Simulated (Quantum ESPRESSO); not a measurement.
# ordered Ga(1-x)Al(x)P in the cubic cell, stepped through the share x of Al, part 4 of 6

Wanted: a table for ordered Ga(1-x)Al(x)P in the cubic cell against the share x of Al, and what can be fitted to it.

Quantum ESPRESSO 7.5; plane-wave DFT, PBE, GBRV ultrasoft pseudopotentials.

So far. Step 2 (Variable-cell relaxation, 0):  The last row is no step: it is a fresh SCF in the final cell with a new plane-wave basis, +1 meV from the row before.

## 5. Relaxing cell and ions, 0.25

System of this step: Ga(1-x)Al(x)P, x = 1/4, cubic cell. The structure is cubic, space group P-43m (No. 215). Conventional cell: a = 5.510 Å, b = 5.510 Å, c = 5.510 Å, α = 90.00°, β = 90.00°, γ = 90.00°. Al has 4 P at 2.39 Å nearest. Nearest to Ga lie 4 P at 2.39 Å. P has 1 Al at 2.39 Å and 3 Ga at 2.39 Å nearest. Farther neighbours are not listed.

Input file m1.relax.in:

```
&control
  prefix = 'm1.relax'
  outdir = './out'
  pseudo_dir = './pseudo'
  nstep = 60
  forc_conv_thr = 0.0004
  calculation = 'vc-relax'
/
&system
  ibrav = 0
  nat = 8
  ntyp = 3
  ecutwfc = 50
  ecutrho = 250
  occupations = 'fixed'
/
&electrons
  conv_thr = 1e-10
  mixing_beta = 0.6
  electron_maxstep = 120
/
&ions
/
&cell
  cell_dofree = 'xyz'
  press_conv_thr = 0.3
/
ATOMIC_SPECIES
  Al  26.9815  al_pbe_v1.uspp.F.UPF
  Ga  69.7230  ga_pbe_v1.4.uspp.F.UPF
  P   30.9738  p_pbe_v1.5.uspp.F.UPF
CELL_PARAMETERS angstrom
  5.51000000000000 0.00000000000000 0.00000000000000
  0.00000000000000 5.51000000000000 0.00000000000000
  0.00000000000000 0.00000000000000 5.51000000000000
ATOMIC_POSITIONS crystal
  Al  0.000000000000 0.000000000000 0.000000000000
  Ga  0.500000000000 0.500000000000 0.000000000000
  Ga  0.500000000000 0.000000000000 0.500000000000
  Ga  0.000000000000 0.500000000000 0.500000000000
  P   0.250000000000 0.250000000000 0.250000000000
  P   0.750000000000 0.750000000000 0.250000000000
  P   0.750000000000 0.250000000000 0.750000000000
  P   0.250000000000 0.750000000000 0.750000000000
K_POINTS automatic
  4 4 4 0 0 0
```

On the command line:

```sh
$ OMP_NUM_THREADS=1 mpirun -n 4 pw.x -nk 4 -in m1.relax.in > m1.relax.out
```

Output:

```text
[banner, memory and clock lines left out]
Program PWSCF v.7.5 starts
[...]
Message from routine setup:
[...]
number of electrons       =        80.00
     number of Kohn-Sham states=           40
     kinetic-energy cutoff     =      50.0000  Ry
     charge density cutoff     =     250.0000  Ry
[...]
number of k points=    10
[...]
Dense  grid:    75421 G-vectors     FFT dimensions: (  54,  54,  54)
[...]
Starting wfcs are   56 randomized atomic wfcs
[...]
estimated scf accuracy    <      12.98852055 Ry
[...]
estimated scf accuracy    <       7.40284880 Ry
[...]
estimated scf accuracy    <       0.35262297 Ry
[...]
estimated scf accuracy    <       0.02253157 Ry
[...]
estimated scf accuracy    <       0.00268323 Ry
[...]
estimated scf accuracy    <       0.00036878 Ry
[...]
estimated scf accuracy    <       0.00002368 Ry
[...]
estimated scf accuracy    <       0.00000101 Ry
[...]
estimated scf accuracy    <       0.00000078 Ry
[...]
estimated scf accuracy    <       0.00000015 Ry
[...]
estimated scf accuracy    <       0.00000002 Ry
[...]
estimated scf accuracy    <          4.7E-09 Ry
[...]
highest occupied level (ev):     6.6519
!    total energy              =   -1315.08770571 Ry
     estimated scf accuracy    <          9.6E-11 Ry
[...]
one-electron contribution =   -1280.38004208 Ry
     hartree contribution      =     667.04494908 Ry
     xc contribution           =    -173.63753651 Ry
     ewald contribution        =    -528.11507620 Ry
     convergence has been achieved in  13 iterations
[...]
Total force =     0.006195     Total SCF correction =     0.000007
[...]
estimated scf accuracy    <       0.00000522 Ry
[...]
estimated scf accuracy    <       0.00000322 Ry
[...]
estimated scf accuracy    <       0.00000005 Ry
[...]
estimated scf accuracy    <       0.00000004 Ry
[...]
estimated scf accuracy    <          4.7E-09 Ry
[...]
estimated scf accuracy    <          6.8E-10 Ry
[...]
highest occupied level (ev):     6.6669
!    total energy              =   -1315.08776000 Ry
     estimated scf accuracy    <          4.8E-11 Ry
[...]
one-electron contribution =   -1279.82756276 Ry
     hartree contribution      =     666.81310123 Ry
     xc contribution           =    -173.64330524 Ry
     ewald contribution        =    -528.42999324 Ry
     convergence has been achieved in   7 iterations
[...]
Total force =     0.004357     Total SCF correction =     0.000013
[...]
estimated scf accuracy    <       0.00001031 Ry
[...]
estimated scf accuracy    <       0.00000627 Ry
[...]
estimated scf accuracy    <       0.00000010 Ry
[...]
estimated scf accuracy    <       0.00000009 Ry
[...]
estimated scf accuracy    <       0.00000001 Ry
[...]
estimated scf accuracy    <          1.6E-09 Ry
[...]
estimated scf accuracy    <          4.9E-11 Ry
[...]
estimated scf accuracy    <          3.9E-12 Ry
[...]
estimated scf accuracy    <          3.8E-12 Ry
[...]
highest occupied level (ev):     6.6845
!    total energy              =   -1315.08779831 Ry
     estimated scf accuracy    <          2.9E-13 Ry
[...]
one-electron contribution =   -1279.11808148 Ry
     hartree contribution      =     666.51147820 Ry
     xc contribution           =    -173.65023174 Ry
     ewald contribution        =    -528.83096329 Ry
     convergence has been achieved in  10 iterations
[...]
Total force =     0.001586     Total SCF correction =     0.000001
[...]
estimated scf accuracy    <       0.00000177 Ry
[...]
estimated scf accuracy    <       0.00000104 Ry
[...]
estimated scf accuracy    <       0.00000002 Ry
[...]
estimated scf accuracy    <       0.00000002 Ry
[...]
estimated scf accuracy    <          2.2E-09 Ry
[...]
estimated scf accuracy    <          3.5E-10 Ry
[...]
estimated scf accuracy    <          6.2E-12 Ry
[...]
highest occupied level (ev):     6.6896
!    total energy              =   -1315.08780227 Ry
     estimated scf accuracy    <          3.3E-13 Ry
[...]
one-electron contribution =   -1278.86576504 Ry
     hartree contribution      =     666.40153740 Ry
     xc contribution           =    -173.65236251 Ry
     ewald contribution        =    -528.97121212 Ry
     convergence has been achieved in   8 iterations
[...]
Total force =     0.000299     Total SCF correction =     0.000000
[...]
number of electrons       =        80.00
     number of Kohn-Sham states=           40
     kinetic-energy cutoff     =      50.0000  Ry
     charge density cutoff     =     250.0000  Ry
[...]
number of k points=    10
[...]
Dense  grid:    74893 G-vectors     FFT dimensions: (  54,  54,  54)
[...]
Starting wfcs are   56 randomized atomic wfcs
[...]
estimated scf accuracy    <      17.01982865 Ry
[...]
estimated scf accuracy    <      11.77072158 Ry
[...]
estimated scf accuracy    <       0.81451944 Ry
[...]
estimated scf accuracy    <       0.10581689 Ry
[...]
estimated scf accuracy    <       0.00149976 Ry
[...]
estimated scf accuracy    <       0.00086687 Ry
[...]
estimated scf accuracy    <       0.00009353 Ry
[...]
estimated scf accuracy    <       0.00000350 Ry
[...]
estimated scf accuracy    <       0.00000274 Ry
[...]
estimated scf accuracy    <       0.00000017 Ry
[...]
estimated scf accuracy    <       0.00000003 Ry
[...]
estimated scf accuracy    <          2.2E-09 Ry
[...]
estimated scf accuracy    <          1.7E-09 Ry
[...]
estimated scf accuracy    <          1.1E-10 Ry
[...]
estimated scf accuracy    <          5.2E-12 Ry
[...]
estimated scf accuracy    <          1.4E-12 Ry
[...]
highest occupied level (ev):     6.6896
!    total energy              =   -1315.08776155 Ry
     estimated scf accuracy    <          2.4E-13 Ry
[...]
one-electron contribution =   -1278.86573388 Ry
     hartree contribution      =     666.40154764 Ry
     xc contribution           =    -173.65236319 Ry
     ewald contribution        =    -528.97121212 Ry
     convergence has been achieved in  17 iterations
[...]
Total force =     0.000300     Total SCF correction =     0.000001
[...]
```

The job ended after 2.3 min (4 MPI ranks of Arm Neoverse V1, shared host; peak memory 0.72 GiB).

The steps of the relaxation:

```
step  energy less that of the first step (eV)  largest force (eV/Å)  volume (Å³)
   1                                   0.0000                0.0796       167.28
   2                                  -0.0007                0.0560       167.06
   3                                  -0.0013                0.0204       166.78
   4                                  -0.0013                0.0038       166.70
   5                                  -0.0008                0.0039       166.70
```

| conventional cell, symmetrised | before | after | change |
| --- | --- | --- | --- |
| a (Å) | 5.510 | 5.504 | -0.1 % |
| b (Å) | 5.510 | 5.504 | -0.1 % |
| c (Å) | 5.510 | 5.504 | -0.1 % |
| volume (Å³/atom) | 20.91 | 20.84 | -0.3 % |

 The last row is no step: it is a fresh SCF in the final cell with a new plane-wave basis, +1 meV from the row before.

Numbers from this step:

- free energy: -17892.6805 eV
- valence top, on the run's zero: 6.690 eV

## 6. SCF with pw.x, 0.25

Input file m1.scf.in:

```
&control
  prefix = 'm1.scf'
  outdir = './out'
  pseudo_dir = './pseudo'
  calculation = 'scf'
  tprnfor = .true.
/
&system
  ibrav = 0
  nat = 8
  ntyp = 3
  ecutwfc = 40
  ecutrho = 200
  occupations = 'fixed'
  nbnd = 44
/
&electrons
  conv_thr = 1e-09
  mixing_beta = 0.6
  electron_maxstep = 120
/
ATOMIC_SPECIES
  Al  26.9815  al_pbe_v1.uspp.F.UPF
  Ga  69.7230  ga_pbe_v1.4.uspp.F.UPF
  P   30.9738  p_pbe_v1.5.uspp.F.UPF
CELL_PARAMETERS angstrom
  5.50356546200000 0.00000000000000 0.00000000000000
  0.00000000000000 5.50356546200000 0.00000000000000
  0.00000000000000 0.00000000000000 5.50356546200000
ATOMIC_POSITIONS crystal
  Al  0.000000000000 0.000000000000 0.000000000000
  Ga  0.500000000000 0.500000000000 0.000000000000
  Ga  0.500000000000 0.000000000000 0.500000000000
  Ga  0.000000000000 0.500000000000 0.500000000000
  P   0.249451510500 0.249451510500 0.249451510500
  P   0.750548489500 0.750548489500 0.249451510500
  P   0.750548489500 0.249451510500 0.750548489500
  P   0.249451510500 0.750548489500 0.750548489500
K_POINTS automatic
  6 6 6 0 0 0
```

On the command line:

```sh
$ OMP_NUM_THREADS=1 mpirun -n 4 pw.x -nk 4 -in m1.scf.in > m1.scf.out
```

Output:

```text
[banner, memory and clock lines left out]
Program PWSCF v.7.5 starts
[...]
Message from routine setup:
[...]
number of electrons       =        80.00
     number of Kohn-Sham states=           44
     kinetic-energy cutoff     =      40.0000  Ry
     charge density cutoff     =     200.0000  Ry
[...]
number of k points=    20
[...]
Dense  grid:    53715 G-vectors     FFT dimensions: (  48,  48,  48)
[...]
Starting wfcs are   56 randomized atomic wfcs
[...]
estimated scf accuracy    <      13.69165133 Ry
[...]
estimated scf accuracy    <       8.25672173 Ry
[...]
estimated scf accuracy    <       0.40184354 Ry
[...]
estimated scf accuracy    <       0.05358724 Ry
[...]
estimated scf accuracy    <       0.00393889 Ry
[...]
estimated scf accuracy    <       0.00031990 Ry
[...]
estimated scf accuracy    <       0.00003566 Ry
[...]
estimated scf accuracy    <       0.00000181 Ry
[...]
estimated scf accuracy    <       0.00000016 Ry
[...]
estimated scf accuracy    <       0.00000006 Ry
[...]
estimated scf accuracy    <          3.8E-09 Ry
[...]
highest occupied, lowest unoccupied level (ev):     6.6886    8.3318
!    total energy              =   -1315.08031037 Ry
     estimated scf accuracy    <          7.6E-10 Ry
[...]
one-electron contribution =   -1278.87003571 Ry
     hartree contribution      =     666.41508659 Ry
     xc contribution           =    -173.65414915 Ry
     ewald contribution        =    -528.97121211 Ry
     convergence has been achieved in  12 iterations
[...]
Total force =     0.000286     Total SCF correction =     0.000000
[...]
```

Elapsed: 39 s, on 4 MPI ranks; peak memory 0.56 GiB.

This step gave:

| Property | Result |
| --- | --- |
| free energy | -17892.5791 eV |
| valence top, on the run's zero | 6.689 eV |
| conduction bottom, on the run's zero | 8.332 eV |
| gap by band count | 1.643 eV |

## 7. Complex bands with pwcond.x, 0.25

Input file m1.cbs.in:

```
&inputcond
  outdir = './out'
  prefixl = 'm1.scf'
  band_file = 'm1.cbs'
  ikind = 0
  ewind = 4.0
  epsproj = 1e-05
  nz1 = 7
  energy0 = 3.5
  denergy = -0.1
/
3
  0.00000000 0.00000000 1.00000000
  0.50000000 0.00000000 1.00000000
  0.50000000 0.50000000 1.00000000
46
```

On the command line:

```sh
$ OMP_NUM_THREADS=1 mpirun -n 4 pwcond.x -in m1.cbs.in > m1.cbs.out
```

Output:

```text
[banner, memory and clock lines left out]
Program PWCOND v.7.5 starts

          URL

     ./out/m1.scf.save/

     IMPORTANT: XC functional enforced from input :
     Exchange-correlation= PBE
                           (   1   4   3   4   0   0   0)
     Any further DFT definition will be discarded
     Please, verify this is what you really want

     Check: negative core charge=   -0.000001
     Reading collected, re-writing distributed wavefunctions

===== INPUT FILE containing the left lead =====

     GEOMETRY:

     lattice parameter (alat)  =      10.4002  a.u.
[...]
0.3470347   0.0000000  -1.0000000
   0.4153206   0.0000000  -1.0000000
   0.4153206   0.0000000  -1.0000000
   0.4655853   0.0000000  -1.0000000
 Left moving states:
   k1(2pi/a)   k2(2pi/a)   E-Ef (eV)
  -0.3470347   0.0000000  -1.0000000
  -0.4153206   0.0000000  -1.0000000
  -0.4153206   0.0000000  -1.0000000
  -0.4655853   0.0000000  -1.0000000

Note: The following floating-point exceptions are signalling: IEEE_UNDERFLOW_FLAG
Note: The following floating-point exceptions are signalling: IEEE_UNDERFLOW_FLAG
Note: The following floating-point exceptions are signalling: IEEE_UNDERFLOW_FLAG
Note: The following floating-point exceptions are signalling: IEEE_UNDERFLOW_FLAG
```

It took 29 min on 4 MPI ranks; peak memory 0.69 GiB.

K across = (0, 0) in the cell's reciprocal vectors; values within 0.0025 1/Å of each other count once, columns are sorted by size at each energy, a dash where no further value was kept. Table of Im kz of the slowest decaying states by energy, zero at the highest filled level of the SCF mesh:

| energy (eV) | decay 1 (Å⁻¹) | decay 2 (Å⁻¹) | decay 3 (Å⁻¹) |
| --- | --- | --- | --- |
| -1.00 | 0.28 | 0.3 | 0.31 |
| -0.80 | 0.283 | 0.302 | 0.315 |
| -0.60 | 0.284 | 0.301 | 0.318 |
| -0.40 | 0.282 | 0.297 | 0.318 |
| -0.10 | 0.275 | 0.287 | 0.314 |
| 0.00 | 0.007 | 0.272 | 0.282 |
| 0.10 | 0.056 | 0.107 | 0.268 |
| 0.30 | 0.09 | 0.179 | 0.258 |
| 0.50 | 0.109 | 0.235 | 0.246 |
| 0.70 | 0.119 | 0.231 | 0.241 |
| 0.90 | 0.123 | 0.212 | 0.23 |
| 1.10 | 0.121 | 0.19 | 0.198 |
| 1.40 | 0.107 | 0.144 | 0.255 |
| 1.60 | 0.084 | 0.09 | 0.099 |
| 1.80 | 0.012 | 0.267 | 0.303 |
| 2.00 | 0.235 | 0.302 | 1.38 |
| 2.20 | 0.197 | 0.299 | 1.37 |
| 2.40 | 0.026 | 0.151 | 0.293 |
| 2.60 | 0.086 | 0.285 | 1.33 |
| 2.90 | 0.265 | 1.31 | 1.43 |
| 3.10 | 0.032 | 0.248 | 1.29 |
| 3.30 | 0.053 | 0.227 | 1.27 |
| 3.50 | 0.019 | 0.199 | 1.26 |

(Part 4 of 6 ends here.)

[Logs are printed without paths, hosts, clocks, repeated set-up lines and the standing remarks that a program may print on its own settings, such as how far it seeks lower states.]

[Hosts, paths, dates, database ids (printed as entryN), source tags and the programs' standing remarks are cut or masked in the printed files.]

[Maps of the electrostatic potential energy from the unnamed code leave out the sawtooth potential of an applied field or a dipole correction, so their vacuum need not be flat; planar profiles and work functions include it.]
